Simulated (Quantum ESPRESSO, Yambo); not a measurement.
# Excitons of InS (GaSe-type monolayer): kernels and approximations, part 2 of 5

Aim: follow the lowest exciton of InS (GaSe-type monolayer) as the mesh is refined.

Quantum ESPRESSO 7.5 and Yambo 5.3.0; PBE and many-body steps on it, plane waves. Known limits of the many-body steps: not at the basis limit; no spin-orbit coupling; bindings not settled in the k mesh.

So far. Step 4 (Screening and self-energy, 6×6×1 mesh, 98 bands …): The gap on the mesh goes from 1.64 eV to 3.25 eV, a correction of +1.61 eV. Step 5 (Empty states on the mesh, 6×6×1 mesh, 57 bands): On this mesh the gap is 1.645 eV.

## 7. Excitons

Optical absorption needs the electron-hole interaction, solved here in a basis of vertical transitions on the mesh.

This step: Bethe-Salpeter equation on PBE with a scissors shift, plane waves, norm-conserving pseudopotentials.

bse2.in

```
optics
bss
bse
em1s
dipoles
rim_cut
rim_w
RandQpts= 3000000
RandGvec= 100 RL
CUTGeo= "slab z"
RandGvecW= 9 RL
Chimod= "HARTREE"
BSKmod= "SEX"
BSEmod= "resonant"
BSSmod= "d"
BSENGexx= 20 Ry
BSENGBlk= 4 Ry
% BSEQptR
 1 | 1 |
%
% BSEBands
 23 | 29 |
%
% BEnRange
 0 | 6 | eV
%
% BDmRange
 0.05 | 0.05 | eV
%
BEnSteps= 121
% BLongDir
 1 | 0 | 0 |
%
% BndsRnXs
 9 | 57 |
%
NGsBlkXs= 4 Ry
% LongDrXs
 1 | 1 | 0 |
%
% KfnQP_E
 1.628 | 1.0 | 1.0 |
%
WRbsWF
FFTGvecs= 36 Ry
```

Command:

```bash
> OMP_NUM_THREADS=2 mpirun -n 4 yambo -F bse2.in -J bse2 -C bse2 > bse2.log
```

Log:

```text
 Yambo, version 5.3.0

 [02] CORE Variables Setup
 =========================

  [... cell, symmetries and grids as in the set-up ...]

  [02.05] Energies & Occupations
  ==============================

  [X] === General ===
  [X] Electronic Temperature                        :  0.000000  0.000000 [eV K]
  [X] Bosonic    Temperature                        :  0.000000  0.000000 [eV K]
  [X] Finite Temperature mode                       : no
  [X] El. density                                   :  0.21304E+24 [cm-3]
  [X] Fermi Level                                   : -0.764622 [eV]

  [X] === Gaps and Widths ===
  [X] Conduction Band Min                           :  1.644863 [eV]
  [X] Valence Band Max                              :  0.000000 [eV]
  [X] Filled Bands                                  :  27
  [X] Empty Bands                                   :   28   57
  [X] Direct Gap                                    :  1.727934 [eV]
  [X] Direct Gap localized at k                     :  1
  [X] Indirect Gap                                  :  1.644863 [eV]
  [X] Indirect Gap between kpts                     :  2  1
  [X] Last valence band width                       :  0.898427 [eV]
  [X] 1st conduction band width                     :  1.449675 [eV]

 [03] Transferred momenta grid and indexing
 ==========================================

 [BZ sampling] Q-grid is User defined and/or read from the database

 IBZ Q-points                                      :   7
 BZ  Q-points                                      :   36

 K/Q-points units:
 rlu = crystal or reduced units; cc = cartesian coordinates; iku = interal k-units

 Q [1]          [rlu]:  0.000000  0.000000  0.000000
 Q [2]          [rlu]:  0.14337E-17  0.16667       0.0000
 Q [3]          [rlu]:  0.28675E-17  0.33333       0.0000
 Q [4]          [rlu]: -0.43012E-17 -0.50000       0.0000
 Q [5]          [rlu]:  0.166667  0.166667  0.000000
 Q [6]          [rlu]:  0.166667  0.333333  0.000000
 Q [7]          [rlu]:  0.333333  0.333333  0.000000

  [03.01] X + BSE indexes
  =======================

   [03.01.01] Sigma indexes
   ========================

 [04] Coloumb potential Random Integration (RIM)
 ===============================================

 Performing RIM of v_slab

  [04.01] RIM initialization
  ==========================

  * Diagonal components only detected *

  8 x (sBL volume)        :  0.032226 [a.u.]
  sBZ random points       :  3000000
  Points outside the sBZ  :  24000829
  RL volume               :  0.145015 [a.u.]
  Integrated volume       :  0.145010 [a.u.]

  [04.02] RIM integrals
  =====================

  Gamma point sphere radius             :  0.038281 [a.u.]
  Points outside the sphere             :  2398884
  [Int_sBZ(q=0) 1/q^2]*(Vol_sBZ)^(-1/3) =:  7.601719
                                 should be <:  7.795600

  Summary of Coulomb integrals for non-metallic bands |Q|[au] RIM/Bare

  Q [1] 0.100000E-4 0.975129 * Q [2] 0.163033 1.057926
  Q [5] 0.282382 1.039054 * Q [3] 0.326067 1.031867
  Q [6] 0.431346 1.019679 * Q [4] 0.489100 1.015532
  Q [7] 0.564764 1.011618
  Non-periodic chartesian directions : none
  Optical renormalization            :  35.90480 [au]
  Polarizability dimension           : length

 [05] Coloumb potential CutOffslab
 =================================

 Cut directionsZ
 Slab Cutoff:Z
 Symmetry test passed : yes

 [06] External/Internal QP corrections
 =====================================

 [QP_apply] Action to be applied: USER defined scissor

  [06.01]  QP corrections report
  ==============================

  [K+QP] === General ===
  [K+QP] Electronic Temperature                     :  0.000000  0.000000 [eV K]
  [K+QP] Bosonic    Temperature                     :  0.000000  0.000000 [eV K]
  [K+QP] Finite Temperature mode                    : no
  [K+QP] El. density                                :  0.21304E+24 [cm-3]
  [K+QP] Fermi Level                                :  0.000000 [eV]

  [K+QP] === Gaps and Widths ===
[...]
[WARNING] [r,Vnl^pseudo] included in position and velocity dipoles.

  [WARNING] In case H contains other non local terms, these are neglected

 [08] Static Dielectric Matrix
 =============================

 [WR./bse2//ndb.em1s]------------------------------------------------------------
  Brillouin Zone Q/K grids (IBZ/BZ)                :    7   36    7   36
  RL vectors                                       :   6207 [WF]
  Coulomb cutoff potential                         : slab z
  Electronic Temperature                           :  0.000000 [K]
  Bosonic    Temperature                           :  0.000000 [K]
  Static diel. fun.  energies                      : Perdew, Burke & Ernzerhof(X)+Perdew, Burke & Ernzerhof(C)
  wavefunctions                                    : Perdew, Burke & Ernzerhof(X)+Perdew, Burke & Ernzerhof(C)
  Global Gauge                                     : length
  X matrix size                                    :  257
  X band range                                     :    9   57
  X e/h energy range                               : -1.000000 -1.000000 [eV]
  X Time ordering                                  : T
  X Hxc Kernel                                     : HARTREE
  X Drude frequency                                :  0.000000  0.000000
  X poles                                          :  100.0000 [o/o]
  RL vectors in the sum                            :   6207
  [r,Vnl] included                                 : yes
  Field direction                                  :  0.707107E-5  0.707107E-5   0.00000
  BZ energy Double Grid                            : no
  BZ energy DbGd points                            : 0
  BZ Q point size factor                           : -1.000000
  X Optical Averaged directions                    : none

 [09] Bethe Salpeter Equation driver
 ===================================

 [WARNING] Coulomb cutoff at q=0. Default/Suggested Lkind= bar

  [09.01] Bethe Salpeter Equation @q1
  ===================================

   [09.01.01] Transition pre-analysis @q1
   ======================================

   [09.01.02] Transition Groups build-up @q1
   =========================================

   [BSK] Transition groups (total):  14
   [BSK] Size (resonant):   360
   [BSK]         (total):   360
   [BSK] N. of matrices :  1

   [09.01.03] Loading Dipoles @q1
   ==============================

   [09.01.04] Independent Particles properties @q1
   ===============================================

   Optical renormalization       :  35.90480 [a.u.]
   Polarizability dimension      : length

   ==========================================================

   [BSE] Exchange components :  2535
   [BSE] Correlation components :   257   765

    [09.01.05.01] RIM-W interpolation
    =================================

    [WARNING] RIM-W works only for 2D semiconductors with slab cutoff
    Found compatible q grid: 2D
    q_min[ 1 ]:  0.16667      0.16274E-12   0.0000     [rlu]
     0.166667  0.083333  0.000000 [iku]
    q_min[ 2 ]:  0.14337E-17  0.16667       0.0000     [rlu]
    -0.14710E-10  0.16667       0.0000     [iku]
    G-vectors :   9
    G-vectors loaded:   63
    Number of interpolated frequencies:  1

    Evaluating coefficients q = 0

    [09.01.05.02] RIM-W integrals
    =============================

    8 x (sBL volume)        :  0.032226 [a.u.]
    sBZ random points       :  3000000
    Points outside the sBZ  :  24000829
    RL volume               :  0.145015 [a.u.]
    Integrated volume       :  0.145010 [a.u.]

    [09.01.05.03] RIM integrals
    ===========================

    Comparison between head Wc = W - v averages: < Wc > [au] RIM-W/RIM

     < -Wc [Q = 1] > 0.256615E-1 0.263964E-4 * < -Wc [Q = 2] > 0.004145 0.003978
     < -Wc [Q = 3] > 0.764113E-3 0.750513E-3 * < -Wc [Q = 4] > 0.263416E-3 0.260760E-3
     < -Wc [Q = 5] > 0.001106 0.001083 * < -Wc [Q = 6] > 0.374513E-3 0.371200E-3
     < -Wc [Q = 7] > 0.180967E-3 0.180227E-3

    Comparison between head Wc = W - v averages: < Wc > [au] RIM-W/RIM

     < -Wc [G = 1,G`=0] > 0.256615E-1 0.263964E-4 * < -Wc [G = 2,G`=0] >-0.001915 0.000000
     < -Wc [G = 3,G`=0] >-0.001915 0.000000 * < -Wc [G = 4,G`=0] >-0.510791E-4  0.00000
     < -Wc [G = 5,G`=0] >-0.510791E-4  0.00000 * < -Wc [G = 6,G`=0] > 0.185031E-3  0.00000
     < -Wc [G = 7,G`=0] > 0.185031E-3  0.00000 * < -Wc [G = 8,G`=0] >-0.246386E-4  0.00000
     < -Wc [G = 9,G`=0] >-0.246386E-4  0.00000

    [09.01.05.04] Screened interaction header I/O
    =============================================

    [09.01.05.05] Main kernel loop
    ==============================

    [09.01.05.06] Wave-Function Phases
    ==================================

    [BSE] WF phases found       :  75.85034 [o/o]

   [09.01.06] BSE solver(s) @q1
   ============================

   [09.01.07] Diago Solver @q1
   ===========================

 [12] Game Over & Game summary
```

Numbers from this step:

* transitions in the window: 360
* direct gap of the transition levels: 3.356 eV
* lowest state: 2.478 eV
* first strong exciton (over a fiftieth of the strongest listed): 3.081 eV
* binding of the lowest state below the direct gap: 0.8783 eV

The lowest state lies at 2.478 eV, 0.878 eV under the direct gap.

Lines within 3 meV are set at the lowest of them, and the highest group, which the list may cut short, is left out. Lines of the exciton spectrum (strongest = 100):

| position (eV) | lines merged | strength, relative |
| --- | --- | --- |
| 2.478 | 1 | 0.0 |
| 3.081 | 1 | 29 |
| 3.094 | 1 | 99 |
| 3.099 | 2 | 0.0 |
| 3.163 | 1 | 0.0 |
| 3.169 | 1 | 0.0 |
| 3.235 | 2 | 0.0 |
| 3.266 | 1 | 0.0 |
| 3.276 | 1 | 0.0 |
| 3.545 | 2 | 100 |
| 3.624 | 1 | 0.0 |
| 3.650 | 2 | 22 |
| 3.682 | 1 | 0.0 |
| 3.695 | 2 | 0.0 |
| 3.733 | 2 | 0.0 |
| 3.788 | 1 | 0.0 |
| 3.838 | 1 | 0.0 |

The Im polarisability of the sheet has structure finer than the step of the table below, so its rows give means over 0.2 eV, whole bins alone (the curve runs from 0 to 6 eV). Peaks (eV: height): BSE 3.10: 23.1, 3.55: 19.9, 4.10: 34.1, 4.75: 42.7, 5.55: 14.1; no electron-hole interaction 4.05: 14.3, 4.60: 9.06, 5.15: 28.3, 5.90: 46.4.

Sheet polarisability (bohr); field along x; broadening 0.05 eV; transition window only. Limits: finite bands, cutoff and mesh; no spin-orbit coupling; exciton not shown settled in the k mesh. The Im polarisability of the sheet by photon energy; means over each step:

| photon energy (eV) | BSE | no electron-hole interaction |
| --- | --- | --- |
| 0.2 | 0.0327 | 0.0178 |
| 0.4 | 0.0365 | 0.0193 |
| 0.6 | 0.0410 | 0.0209 |
| 0.8 | 0.0464 | 0.0228 |
| 1.0 | 0.0531 | 0.0249 |
| 1.2 | 0.0615 | 0.0274 |
| 1.4 | 0.0723 | 0.0304 |
| 1.6 | 0.0865 | 0.0338 |
| 1.8 | 0.106 | 0.0379 |
| 2.0 | 0.134 | 0.0429 |
| 2.2 | 0.178 | 0.0491 |
| 2.4 | 0.255 | 0.0568 |
| 2.6 | 0.423 | 0.0669 |
| 2.8 | 1.01 | 0.0805 |
| 3.0 | 8.91 | 0.0998 |
| 3.2 | 7.76 | 0.130 |
| 3.4 | 4.41 | 0.183 |
| 3.6 | 12.0 | 0.303 |
| 3.8 | 3.83 | 0.797 |
| 4.0 | 15.5 | 7.20 |
| 4.2 | 18.1 | 2.66 |
| 4.4 | 6.76 | 1.35 |
| 4.6 | 18.8 | 5.37 |
| 4.8 | 26.6 | 2.35 |
| 5.0 | 7.73 | 8.39 |
| 5.2 | 5.93 | 19.4 |
| 5.4 | 5.80 | 6.34 |
| 5.6 | 8.39 | 7.03 |
| 5.8 | 1.72 | 23.4 |

## 8. Triplet (no exchange term)

bse3.in, as its differences from bse2.in of step 7:

```diff
@@ -15,3 +15,3 @@
 BSSmod= "d"
-BSENGexx= 20 Ry
+BSENGexx= 1 RL
 BSENGBlk= 4 Ry
```

Command:

```bash
> OMP_NUM_THREADS=2 mpirun -n 4 yambo -F bse3.in -J bse3,bse2_W -C bse3 > bse3.log
```

Log:

```text
 Yambo, version 5.3.0

 [02] CORE Variables Setup
 =========================

  [... cell, symmetries and grids as in the set-up ...]

  [02.05] Energies & Occupations
  ==============================

  [X] === General ===
  [X] Electronic Temperature                        :  0.000000  0.000000 [eV K]
  [X] Bosonic    Temperature                        :  0.000000  0.000000 [eV K]
  [X] Finite Temperature mode                       : no
  [X] El. density                                   :  0.21304E+24 [cm-3]
  [X] Fermi Level                                   : -0.764622 [eV]

  [X] === Gaps and Widths ===
  [X] Conduction Band Min                           :  1.644863 [eV]
  [X] Valence Band Max                              :  0.000000 [eV]
  [X] Filled Bands                                  :  27
  [X] Empty Bands                                   :   28   57
  [X] Direct Gap                                    :  1.727934 [eV]
  [X] Direct Gap localized at k                     :  1
  [X] Indirect Gap                                  :  1.644863 [eV]
  [X] Indirect Gap between kpts                     :  2  1
  [X] Last valence band width                       :  0.898427 [eV]
  [X] 1st conduction band width                     :  1.449675 [eV]

 [03] Transferred momenta grid and indexing
 ==========================================

 IBZ Q-points                                      :   7
 BZ  Q-points                                      :   36

 K/Q-points units:
 rlu = crystal or reduced units; cc = cartesian coordinates; iku = interal k-units

 Q [1]          [rlu]:  0.000000  0.000000  0.000000
 Q [2]          [rlu]:  0.14337E-17  0.16667       0.0000
 Q [3]          [rlu]:  0.28675E-17  0.33333       0.0000
[...]

 [12] Game Over & Game summary
[key lines of the parts left out:]
```

The lowest triplet lies at 2.320 eV; without spin-orbit coupling triplets are dark, so no spectrum is read.

## 9. Empty states on the mesh, 9×9×1 mesh, 57 bands

This step: Quantum ESPRESSO 7.5; DFT, PBE, plane waves, norm-conserving pseudopotentials.

pw.in

```
&control
  calculation = 'nscf'
  prefix = 'x'
  outdir = 'o'
  pseudo_dir = 'pseudo'
/
&system
  ibrav = 0
  nat = 4
  ntyp = 2
  ecutwfc = 80.0
  nbnd = 57
  force_symmorphic = .true.
/
&electrons
  conv_thr = 1e-9
  electron_maxstep = 80
  diago_full_acc = .true.
  diago_thr_init = 5e-6
/
ATOMIC_SPECIES
  In 114.82 In.upf
  S 32.06 S.upf
CELL_PARAMETERS angstrom
  3.9248451549 0.0000000003 0.0000000000
  -1.9624225777 3.3990156099 0.0000000000
  0.0000000000 0.0000000000 19.0000000000
ATOMIC_POSITIONS crystal
  In 0.3333333333 0.6666666667 0.5743612420
  In 0.3333333333 0.6666666667 0.4256387580
  S 0.6666666667 0.3333333333 0.6362029733
  S 0.6666666667 0.3333333333 0.3637970267
K_POINTS automatic
  9 9 1 0 0 0
```

Command:

```bash
> OMP_NUM_THREADS=1 mpirun -n 8 pw.x -nk 4 -in pw.in > pw.out
```

Log:

```text
[banner, memory and clock lines left out]
Program PWSCF v.7.5 starts

     Atomic positions and unit cell read from directory:
     o/x.save/

     Message from routine setup:
     using ibrav=0 with symmetry is DISCOURAGED, use correct ibrav instead

     bravais-lattice index     =            0
     lattice parameter (alat)  =       7.4169  a.u.
     unit-cell volume          =    1710.5111 (a.u.)^3
     number of atoms/cell      =            4
     number of atomic types    =            2
     number of electrons       =        54.00
[...]
-115.3765-115.3752 -73.8621 -73.8621 -73.8606 -73.8606 -73.8391 -73.8190
[...]
15.3451

          k =-0.0000 0.2566 0.0000 ( 20724 PWs)   bands (ev):

  -115.3765-115.3752 -73.8622 -73.8621 -73.8607 -73.8606 -73.8391 -73.8190
[...]
9.3213   9.5640   9.9928  10.0968  10.7687  11.9274  12.3150  12.4622
    12.6993  13.2148  13.6364  13.7572  13.7964  13.9090  14.2853  14.7101
    15.0652

          k =-0.0000 0.3849 0.0000 ( 20650 PWs)   bands (ev):

     [... further k-points ...]

     highest occupied, lowest unoccupied level (ev):    -0.7642    0.8802

     XML data file, pseudopotentials, collected wavefunctions
```

Elapsed: 17 s, on 8 MPI ranks; peak memory 0.97 GiB; 2.3 min of CPU time.

This step gave:

* gap: 1.644 eV
* k of the valence top: 0.1111, 0.1111, 0
* k of the conduction bottom: 0, 0, 0
* least direct gap: 1.728 eV
* k points computed: 12
* lowest point of the top converged band, above the valence top: 15.03 eV

On this mesh the gap is 1.644 eV.

## 10. Conversion and set-up

This step: Yambo 5.3.0; conversion and set-up on PBE, plane waves, norm-conserving pseudopotentials.

Command:

```bash
> (cd o/x.save; p2y > p2y.log; mv SAVE ../..); yambo > setup.log
```

Log:

```text
 Yambo, version 5.3.0

 [02] CORE Variables Setup
 =========================

  [02.01] Unit cells
  ==================

  Cell kind             :  HCP
  Atoms in the cell     :  In  S
  number of In atoms    :  2
  number of S  atoms    :  2

  List of atomic masses
  Mass of In    :  114.8200
  Mass of S     :  32.06000

  List of atomic coordinates    : [cc]
  In1       : -0.68580E-09   4.2821       20.622      order 1
  In2       : -0.68580E-09   4.2821       15.282      order 2
  S1       :   3.70844   2.14107  22.84274  order 3
[...]
K/Q-points units:
 rlu = crystal or reduced units; cc = cartesian coordinates; iku = interal k-units

 Q [ 1]         [rlu]:  0.000000  0.000000  0.000000
 Q [ 2]         [rlu]:  0.95582E-18  0.11111       0.0000
 Q [ 3]         [rlu]:  0.19116E-17  0.22222       0.0000
[...]
Q [ 8]         [rlu]:  0.111111  0.333333  0.000000
 Q [ 9]         [rlu]:  0.111111  0.444444  0.000000
 Q [10]         [rlu]:  0.222222  0.222222  0.000000
 Q [11]         [rlu]:  0.222222  0.333333  0.000000
 Q [12]         [rlu]:  0.333333  0.333333  0.000000

  [03.01] X indexes
  =================

   [03.01.01] Sigma indexes
   ========================

 [06] Game Over & Game summary
```

[end of part 2 of 5]

[Paths, hosts, dates, memory and timing lines, banners, echoed tables and standing remarks are left out of the program output.]

[Logs are printed without paths, hosts, clocks, repeated set-up lines and the standing remarks that a program may print on its own settings, such as how far it seeks lower states.]

[Runs of the session that timed out or met a known fault of the program may be left out.]

[Hosts, paths, dates, database ids (printed as entryN), source tags and the programs' standing remarks are cut or masked in the printed files.]
